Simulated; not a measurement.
# Relaxing random alloy of the tetragonal HfO2-TiO2 line, x = 0.5 (96 atoms), part 4 of 4

How does random alloy of the tetragonal HfO2-TiO2 line, x = 0.5 (96 atoms) relax, and what do bonds, charges and levels look like afterwards?

Kohn-Sham DFT, PBE, PAW (set soft_2), plane waves.

The cell: 16 Ti, 16 Hf and 64 O. The host structure and its lattice constant were typed by rule, without a check against the phase diagram. Spin–orbit coupling is left out.

So far. Step 6 (K-mesh 3×3×3): Forces differ from those of the single point at the relaxed geometry by 0.045 meV/Å r.m.s. It took 18 s and 10 cycles; the reference's time can't be set against it, since the two runs asked for unlike analyses. Step 7 (Coarser k-mesh (Γ alone)): Forces differ from those of the single point at the relaxed geometry by 13 meV/Å r.m.s.; the energy by +2.1 meV/atom, the pressure by +0.041 GPa and the gap by -0.0051 eV.

## (8) Functional HSE06

HSE06 mixes in a quarter of exact exchange at short range, which counters self-interaction, at a higher cost.

This step: Kohn-Sham DFT, HSE06, PAW (set soft_2), plane waves.

input.yaml

```yaml
crystal:
  lattice:
    - [10.18115, 0.00309, -0.01065]
    - [0.00309, 9.53857, 0.00427]
    - [-0.01097, 0.0044, 11.41304]
  atoms:
    [... the 96 atom lines of step 5 ...]
kpoints:
  mp_grid: { grid: [1, 1, 1] }
hamiltonian:
  xc: hse06
scf:
  occupations: { method: fermi_dirac, width: 0.025 }
output:
  forces: true
  stress: true
  populations: true
  dos:
    method: { smearing: { sigma: 0.08 } }
    de: 0.05
    projected: { site_lists: { Hf: [Hf], O: [O], Ti: [Ti] } }
  eigenvalues: true
```

Run with:

```bash
> dft run input.yaml --threads 5 --pin off --max-ram 76800MiB --backend cuda --events-out ev --progress --plain --runs-dir out
```

Numbers of over 12 decimals in the logs are rounded to 6 here.

The program printed:

```text
Warning: output.stress: scf.convergence.dr2_threshold = 1e-7 eV (the SCF's general default) is looser than the 1.6e-9 eV advised for a printed stress (1e-10 eV for each atom of the cell: 96, of which 16 are counted). What an SCF threshold leaves in a stress goes as its square root, and in the free energy as the threshold itself, and one threshold admits the most on a small cell: [...]
Warning: output.stress: scf.exx.energy_threshold = 1e-6 eV is looser than the 1.6e-7 eV advised for a stress under a hybrid functional (1e-8 eV for each atom of the cell: 96, of which 16 are counted). Every SCF of the exchange loop can meet its threshold on dr2 while the loop round them stops early: [...]
exact exchange: scf.exx.singularity resolves to wigner_seitz, which cuts the screened interaction at the faces of the exchange supercell's Wigner-Seitz cell, so that each pair interacts once, at the shortest of its separations (the periodic images that this leaves out come, [...]
[...]
GPU FFT provider: cuFFT
GPU libraries: cuBLAS 13.8.2, cuFFT 12.4.0, cuSOLVER 12.3.4
Crystal: 96 atoms, lattice volume = 1108.360 Å³
Basis set: ecut = 420 eV, 21659 PW (Γ), exchange–correlation on 144×128×160 points (8 copies of the dense FFT grid, shifted against one another)
Bands: 596, of which v1, the nominal top of the filled ones, is band 496 counted from 1 (495 counted from 0)
Symmetry: 1 space group operations
[...]
k-points: 1
[...]
GPU buffer pool allocated for 368640 grid points (all kernels)
[...]
SCF iter   1: F=—  HF=-328003.094415 eV  |F-HF|=—  |Δ(HF+E_count)|=         —  Δρ=3.59e-3  dr2=1.28e-1  ethr=1.77e-3  ⟨swp⟩=5.0  Hψ=2377  notcnv=0
[...]
SCF iter   5: F=-328003.119603 eV  HF=-328003.119754 eV  |F-HF|=1.51e-4  |Δ(HF+E_count)|=   1.08e-3  Δρ=3.08e-4  dr2=6.56e-4  ethr=6.90e-8  ⟨swp⟩=6.0  Hψ=2604  notcnv=0  defer=2
SCF 1 stopped early in 5 iterations: F = -328003.119603 eV  dr2 = 6.56e-4
[...]
GPU FFT provider: cuFFT
GPU libraries: cuBLAS 13.8.2, cuFFT 12.4.0, cuSOLVER 12.3.4
[...]
GPU buffer pool allocated for 368640 grid points (all kernels)
[...]
Exchange kernel: α = 0.2500, screened, ω = 0.2079 Å⁻¹, Wigner–Seitz truncation, v(0) = 918.4297 eV·Å³, q-mesh 1×1×1, nearest image of the exchange supercell L = 9.54 Å, pair-density grid 54×48×60, without the augmentation charges, whose exchange is taken in its separable form (sized by the pseudopotential files, [...]
Frozen-core exchange: fock
SCF iter   1: F=—  HF=-327995.672805 eV  |F-HF|=—  |Δ(HF+E_count)|=         —  Δρ=2.75e-2  dr2=1.26e1  ethr=6.61e-7  ⟨swp⟩=13.0  Hψ=3248  notcnv=0
[...]
SCF iter   7: F=—  HF=-327992.523411 eV  |F-HF|=—  |Δ(HF+E_count)|=   3.06e-3  Δρ=2.56e-4  dr2=7.30e-4  ethr=6.61e-7  ⟨swp⟩=4.0  Hψ=1526  notcnv=0
SCF iter   8: F=-327992.523205 eV  HF=-327992.523345 eV  |F-HF|=1.40e-4  |Δ(HF+E_count)|=   6.58e-5  Δρ=1.34e-4  dr2=2.59e-4  ethr=4.95e-8  ⟨swp⟩=3.0  Hψ=1328  notcnv=0
SCF 2 stopped early in 8 iterations: F = -327992.523205 eV  dr2 = 2.59e-4
  Residual-converged pass: ⟨swp⟩=4.0  Hψ=1927  notcnv=0  max |occ|·‖R‖ = 4.3e-6 eV (tolerance 6.7e-6 eV)  dr2=2.60e-4  dr2_onsite=1.65e-5  max |Δocc| = 0.0e0
[...]
hybrid outer 1: dexx = +7.591e-1 eV, tail = 9.78e-3 eV
GPU FFT provider: cuFFT
GPU libraries: cuBLAS 13.8.2, cuFFT 12.4.0, cuSOLVER 12.3.4
GPU buffer pool allocated for 368640 grid points (all kernels)
[...]
Frozen-core exchange: fock
SCF iter   1: F=—  HF=-327992.496335 eV  |F-HF|=—  |Δ(HF+E_count)|=         —  Δρ=1.48e-4  dr2=1.94e-4  ethr=4.93e-6  ⟨swp⟩=8.0  Hψ=1404  notcnv=0
[...]
SCF iter   8: F=—  HF=-327992.496423 eV  |F-HF|=—  |Δ(HF+E_count)|=   7.40e-8  Δρ=1.57e-6  dr2=1.52e-8  ethr=1.49e-11  ⟨swp⟩=4.0  Hψ=1322  notcnv=0
SCF iter   9: F=-327992.496423 eV  HF=-327992.496423 eV  |F-HF|=2.91e-9  |Δ(HF+E_count)|=   1.86e-9  Δρ=7.88e-7  dr2=7.99e-9  ethr=1.30e-11 (applied; sched 1.00e-12)  ⟨swp⟩=2.0  Hψ=1092  notcnv=0
SCF 3 converged in 9 iterations: F = -327992.496423 eV  dr2 = 7.99e-9
[...]
hybrid outer 2: dexx = +6.292e-5 eV, tail = 1.18e-6 eV, Δε = 1.12e-2 eV (about 2.60e-4 eV left of the loop's levels), ΔF = 2.18e-2 eV/Å (tail 3.25e-3)
GPU FFT provider: cuFFT
GPU libraries: cuBLAS 13.8.2, cuFFT 12.4.0, cuSOLVER 12.3.4
GPU buffer pool allocated for 368640 grid points (all kernels)
[...]
Frozen-core exchange: fock
SCF iter   1: F=—  HF=-327992.496417 eV  |F-HF|=—  |Δ(HF+E_count)|=         —  Δρ=3.08e-6  dr2=1.17e-7  ethr=5.95e-10  ⟨swp⟩=19.0  Hψ=1952  notcnv=0
[...]
SCF iter   3: F=-327992.496417 eV  HF=-327992.496417 eV  |F-HF|=5.24e-9  |Δ(HF+E_count)|=   8.03e-9  Δρ=9.05e-7  dr2=1.10e-8  ethr=7.08e-12 (applied; sched 4.26e-12)  ⟨swp⟩=3.0  Hψ=1093  notcnv=0
SCF 4 converged in 3 iterations: F = -327992.496417 eV  dr2 = 1.10e-8
[...]
hybrid SCF converged: 3 outer / 20 inner (+5 warm-up), last move |dexx| = 3.44e-8 eV, tail = 2.51e-8 eV
Stability not checked: this state was not tested for a lower state beside it, because the functional holds exact exchange (a hybrid, or Hartree-Fock), whose exchange loop this test does not read (fock_operator; see scf.lower_state_search)
Free energy (F): -327992.496417 eV
Frozen-core exchange: fock
[...]
Internal energy: -327992.496417 eV  (E = F + TS)
E sigma→0 (E₀):  -327992.496417 eV
Fermi energy:    11.737670 eV
[...]
Σ components = -327992.496417   (vs F -327992.496417, Δ=0.00e0)
--- Forces (eV/Å), atoms counted from 1 ---
  atom   1  Ti    -0.03509654     0.04054887     0.07930097
  atom   2  Hf    -0.07030489     0.04166636     0.12239695
  atom   3  O     -0.00468590     0.09945600     0.05345545
  atom   4  O     -0.07793426    -0.15650952    -0.00404960
[...]
atom  96  O      0.13813009     0.18413664     0.02772430
  max |Σ_I F_I| component: 1.46e-4 eV/Å
--- Stress (GPa, compression-positive) ---
       -6.502571      -0.020809       0.008657
       -0.020809      -6.331567      -0.048871
        0.008657      -0.048871      -6.011787
  P = ⅓ Tr σ = -6.2820 GPa (-62.820 kbar)
--- Band table (eV) ---
[...]
--- Löwdin populations: 96 sites ---
  site symbol       q [e]
     0     Ti     10.4145
     1     Hf     24.4090
     2      O      6.7307
[...]
95      O      6.7496
  spilling = 0.003278 (of n_electrons = 992.000000)
```

Elapsed: 74 s, on 1 × NVIDIA H100 80GB HBM3 with 5 threads of AMD EPYC 7R13 (Zen 3), shared host; peak memory 5.1 GiB.

That memory is the host's; the program planned up to 5.3 GiB on the GPU.

The program notes that the exchange threshold is loose for the stress and the SCF threshold is loose for the stress.

Geometry and reference: those of the coarser k-mesh.

Forces differ from the reference by 90 meV/Å r.m.s.; the pressure by -6.3 GPa and the gap by +1.6 eV. It took 14 times the reference's time.

Read from the output:

```yaml
free_energy: -327992.4964 eV
free_energy_per_atom: -3416.5885 eV/atom
scf_cycles: 25
pressure: -6.282 GPa
r_m_s_force_component: 0.09374 eV/Å
longest_force: 0.3036 eV/Å
fermi_energy: 11.74 eV
spacing_of_highest_filled_and_lowest_empty_level: 4.493 eV
spilling_of_the_projection: 0.003278
```

Length of the force by element:

```csv
element,coordination,atoms,mean length of the force (eV/Å),spread,least,most
Hf,all,16,0.103,0.0461,0.0247,0.179
O,all,64,0.171,0.0521,0.0814,0.304
Ti,all,16,0.123,0.0488,0.0456,0.214
```

Löwdin charges by element (they lack the spilled electrons, 0.034 e an atom on average):

```csv
element,coordination,atoms,mean charge (e),spread,least,most
Hf,all,16,1.58,0.0096,1.56,1.60
O,all,64,-0.738,0.0129,-0.766,-0.710
Ti,all,16,1.57,0.0098,1.55,1.59
```

Density of states as counts of states in windows of 1 eV (from the Fermi level), total and the larger projections:

```csv
from (eV),to (eV),total,O p,Ti d,Hf d,Hf f
-18,-16,0.0,0.0,0.0,0.0,0.0
-16,-15,55.2,0.1,0.0,0.0,55.0
-15,-14,168.8,0.4,0.0,0.1,167.8
-14,-8,0.0,0.0,0.0,0.0,0.0
-8,-7,11.3,7.8,1.0,1.4,0.0
-7,-6,92.2,67.0,10.1,10.5,0.1
-6,-5,63.9,48.2,7.6,5.6,0.1
-5,-4,76.3,64.5,4.7,3.6,0.1
-4,-3,82.6,73.3,4.0,2.9,0.1
-3,-2,57.7,54.1,1.6,1.0,0.1
-2,2,0.0,0.0,0.0,0.0,0.0
2,3,52.2,4.5,44.0,2.3,0.0
3,4,44.8,6.6,34.2,2.5,0.0
4,5,45.5,5.6,19.3,16.5,0.0
```

Between -26 and -18 eV lie 128 more states.

The stored curve holds about 736 of the 992 electrons; the rest, give or take the few that broadening carries across the Fermi level, lie in deeper levels below its range.

The levels nearest the highest filled one (over half full), pooled over k-points and spins:

```csv
level less the highest filled one (eV),occupation
-0.196,2
-0.169,2
-0.137,2
-0.121,2
-0.0157,2
0,2
4.49,0
4.58,0
4.67,0
4.71,0
4.74,0
4.75,0
```

## (9) Functional r2SCAN (500 eV)

The meta-GGA r2SCAN uses the kinetic energy density as well as the density and its gradient. Besides, the cutoff goes from 420 to 500 eV.

This step: Kohn-Sham DFT, r2SCAN, PAW (set soft_2), plane waves.

Changes to input.yaml since step 8:

```diff
@@ -8,5 +8,5 @@
 kpoints:
-  mp_grid: { grid: [1, 1, 1] }
+  mp_grid: { grid: [2, 2, 2] }
 hamiltonian:
-  xc: hse06
+  xc: r2scan
 scf:
```

The program printed:

```text
[...]
GPU FFT provider: cuFFT
GPU libraries: cuBLAS 13.8.2, cuFFT 12.4.0, cuSOLVER 12.3.4
Crystal: 96 atoms, lattice volume = 1108.360 Å³
Basis set: ecut = 500 eV, 28137 PW (Γ), exchange–correlation on 300×288×360 points (64 copies of the dense FFT grid, shifted against one another)
Bands: 596, of which v1, the nominal top of the filled ones, is band 496 counted from 1 (495 counted from 0)
Symmetry: 1 space group operations
[...]
k-points: 8
[...]
GPU buffer pool allocated for 486000 grid points (all kernels)
[...]
SCF iter   1: F=—  HF=-328359.922774 eV  |F-HF|=—  |Δ(HF+E_count)|=         —  Δρ=2.07e-2  dr2=5.91e0  dr2_τ=6.11e0  ethr=1.77e-3  ⟨swp⟩=5.1  Hψ=14841  notcnv=0  defer=397
[...]
SCF iter  11: F=—  HF=-328360.314880 eV  |F-HF|=—  |Δ(HF+E_count)|=   4.54e-9  Δρ=3.58e-6  dr2=1.37e-7  dr2_τ=2.11e-8  ethr=1.01e-11  ⟨swp⟩=10.0  Hψ=22121  notcnv=0
SCF iter  12: F=-328360.314880 eV  HF=-328360.314880 eV  |F-HF|=8.15e-10  |Δ(HF+E_count)|=   3.07e-8  Δρ=7.67e-7  dr2=6.05e-9  dr2_τ=1.00e-9  ethr=1.01e-11  ⟨swp⟩=3.9  Hψ=12622  notcnv=0
SCF 1 converged in 12 iterations: F = -328360.314880 eV  dr2 = 6.05e-9
[...]
SCF converged after 12 iterations
Free energy (F): -328360.314880 eV
[...]
Internal energy: -328360.314880 eV  (E = F + TS)
E sigma→0 (E₀):  -328360.314880 eV
Fermi energy:    11.786714 eV
[...]
Σ components = -328360.314880   (vs F -328360.314880, Δ=0.00e0)
--- Forces (eV/Å), atoms counted from 1 ---
  atom   1  Ti    -0.00243901     0.00552517     0.06675033
  atom   2  Hf    -0.04177879     0.02882055     0.06048065
  atom   3  O      0.00188699     0.03982330     0.05707386
  atom   4  O      0.04112631    -0.03324979    -0.00415728
[...]
atom  96  O      0.01861921     0.00514156    -0.04122370
  max |Σ_I F_I| component: 1.66e-4 eV/Å
--- Stress (GPa, compression-positive) ---
       -5.261050       0.001015       0.000553
        0.001015      -5.214020      -0.009390
        0.000553      -0.009389      -5.172080
  P = ⅓ Tr σ = -5.2157 GPa (-52.157 kbar)
--- Band table (eV; the first three rows and the last of 8) ---
[...]
--- Löwdin populations: 96 sites ---
  site symbol       q [e]
     0     Ti     10.5120
     1     Hf     24.4667
     2      O      6.7054
[...]
95      O      6.7144
  spilling = 0.002957 (of n_electrons = 992.000000)
```

Elapsed: 17 s, on 1 × NVIDIA H100 80GB HBM3 with 5 threads; peak memory 3 GiB; 44 s of CPU time.

That memory is the host's; the program planned up to 21.1 GiB on the GPU.

Geometry and reference: those of the single point at the relaxed geometry.

Forces differ from those of the single point at the relaxed geometry by 30 meV/Å r.m.s.; the pressure by -5.2 GPa and the gap by +0.37 eV. It took 17 s and 12 cycles; the reference's time can't be set against it, since the two runs asked for unlike analyses.

## (10) Functional PBEsol

PBEsol restores the gradient expansion of exchange for slowly varying densities and usually gives shorter bonds in solids than PBE.

This step: Kohn-Sham DFT, PBEsol, PAW (set soft_2), plane waves.

Changes to input.yaml since step 9:

```diff
@@ -10,3 +10,3 @@
 hamiltonian:
-  xc: r2scan
+  xc: pbesol
 scf:
```

The program printed:

```text
[...]
GPU FFT provider: cuFFT
GPU libraries: cuBLAS 13.8.2, cuFFT 12.4.0, cuSOLVER 12.3.4
Crystal: 96 atoms, lattice volume = 1108.360 Å³
Basis set: ecut = 420 eV, 21659 PW (Γ), exchange–correlation on 144×128×160 points (8 copies of the dense FFT grid, shifted against one another)
Bands: 596, of which v1, the nominal top of the filled ones, is band 496 counted from 1 (495 counted from 0)
Symmetry: 1 space group operations
[...]
k-points: 8
[...]
GPU buffer pool allocated for 368640 grid points (all kernels)
[...]
SCF iter   1: F=—  HF=-325198.011998 eV  |F-HF|=—  |Δ(HF+E_count)|=         —  Δρ=1.84e-2  dr2=3.13e0  ethr=1.77e-3  ⟨swp⟩=4.8  Hψ=14689  notcnv=0  defer=409
[...]
SCF iter  11: F=—  HF=-325197.302199 eV  |F-HF|=—  |Δ(HF+E_count)|=   3.29e-7  Δρ=6.60e-6  dr2=5.13e-7  ethr=3.78e-11  ⟨swp⟩=2.0  Hψ=8047  notcnv=0  defer=689
SCF iter  12: F=-325197.302199 eV  HF=-325197.302199 eV  |F-HF|=4.95e-9  |Δ(HF+E_count)|=   4.97e-8  Δρ=1.15e-6  dr2=1.50e-8  ethr=1.01e-11  ⟨swp⟩=7.9  Hψ=20629  notcnv=0
SCF 1 converged in 12 iterations: F = -325197.302199 eV  dr2 = 1.50e-8
[...]
SCF converged after 12 iterations
Free energy (F): -325197.302199 eV
[...]
Internal energy: -325197.302199 eV  (E = F + TS)
E sigma→0 (E₀):  -325197.302199 eV
Fermi energy:    11.830015 eV
[...]
Σ components = -325197.302199   (vs F -325197.302199, Δ=0.00e0)
--- Forces (eV/Å), atoms counted from 1 ---
  atom   1  Ti     0.00078460     0.00648818     0.04084965
  atom   2  Hf    -0.02651662     0.00833514     0.06831009
  atom   3  O     -0.00243705     0.07145411     0.04148423
  atom   4  O      0.02109202    -0.04596081     0.02038005
[...]
atom  96  O      0.02145170     0.03753553    -0.03349610
  max |Σ_I F_I| component: 1.35e-5 eV/Å
--- Stress (GPa, compression-positive) ---
       -6.933439       0.002009       0.001242
        0.002009      -6.521476      -0.001171
        0.001242      -0.001171      -6.487181
  P = ⅓ Tr σ = -6.6474 GPa (-66.474 kbar)
--- Band table (eV; the first three rows and the last of 8) ---
[...]
--- Löwdin populations: 96 sites ---
  site symbol       q [e]
     0     Ti     10.6275
     1     Hf     24.5961
     2      O      6.6422
[...]
95      O      6.6540
  spilling = 0.002955 (of n_electrons = 992.000000)
```

It took 11 s on 1 × NVIDIA H100 80GB HBM3 with 5 threads; peak memory 2.6 GiB.

That memory is the host's; the program planned up to 19.1 GiB on the GPU.

Geometry and reference: those of the single point at the relaxed geometry.

Forces differ from those of the single point at the relaxed geometry by 36 meV/Å r.m.s.; the pressure by -6.6 GPa and the gap by -0.025 eV.

## (11) What each setting buys

Differences are against the single point at the relaxed geometry (Kohn-Sham DFT, PBE, PAW (set soft_2), plane waves), whose r.m.s. force component is 0.00236 eV/Å. Energies are set beside the reference only for runs with its functional, potentials and electron count. Times are for 1 × NVIDIA H100 80GB HBM3 with 5 threads of AMD EPYC 7R13 (Zen 3), shared host. The reference's time includes grids, which some other runs skip.

```csv
run,"Δ force, r.m.s. (meV/Å)",Δ energy (meV/atom),Δ pressure (GPa),Δ gap (eV),cycles,time,host memory (GiB),planned on the GPU (GiB)
reference,-,-,-,-,10,11 s,2.6,19
k-mesh 3×3×3,0.045,-0.0145,3.0e-4,0,10,18 s,2.6,30
coarser k-mesh (Γ alone),13.0,2.07,0.0413,-0.0051,10,5.3 s,1.2,4.4
functional r2SCAN (500 eV),29.8,-,-5.21,0.374,12,17 s,3.0,21
functional PBEsol,36.2,-,-6.64,-0.0245,12,11 s,2.6,19
```

## (12) Summary of results

```
energy change in the relaxation                  : -155.8 meV/atom
r.m.s. displacement                              : 0.522 Å
largest displacement                             : 0.677 Å
free energy per atom                             : -3416.6997 eV/atom
density                                          : 6.96 g/cm³
pressure                                         : -0.005528 GPa
r.m.s. force component                           : 0.00236 eV/Å
gap (highest filled to lowest empty level) : 2.903 eV
wall time of the 8 DFT runs                      : 6.9 min
```

In words: Relaxation lowers the energy by 156 meV/atom and moves atoms by 0.52 Å r.m.s.; the r.m.s. force component goes from 0.80 to 0.0024 eV/Å. Displacements are taken in the final cell, so they leave out its strain. By the final cutoffs 64 of 256 bonded pairs parted and 0 joined. The cell grew by 10.9 % in volume. First to last step the energy falls by 14.962 eV, across changes of basis; the largest move, 0.68 Å, is that of O94, with 1 other atom within 2 % of it. The O-Ti bonds change most in mean length: from 2.176 Å (spread 0.150) to 2.015 Å (spread 0.141), and their number from 128 to 96. Counting bonds as in the table, all Hf atoms have 6, all O atoms have 3 and all Ti atoms have 6 bonded neighbours. The highest filled and lowest empty levels differ by 2.90 eV (on the run's k-points); a semilocal functional tends to put such gaps too low.

Among the changes of functional, dispersion, potentials or spin set against this reference, functional PBEsol moves the forces most, by 36 meV/Å r.m.s.

[Logs are printed without paths, hosts, clocks, repeated set-up lines and the standing remarks that a program may print on its own settings, such as how far it seeks lower states.]

[Hosts, paths, dates, database ids (printed as entryN), source tags and the programs' standing remarks are cut or masked in the printed files.]
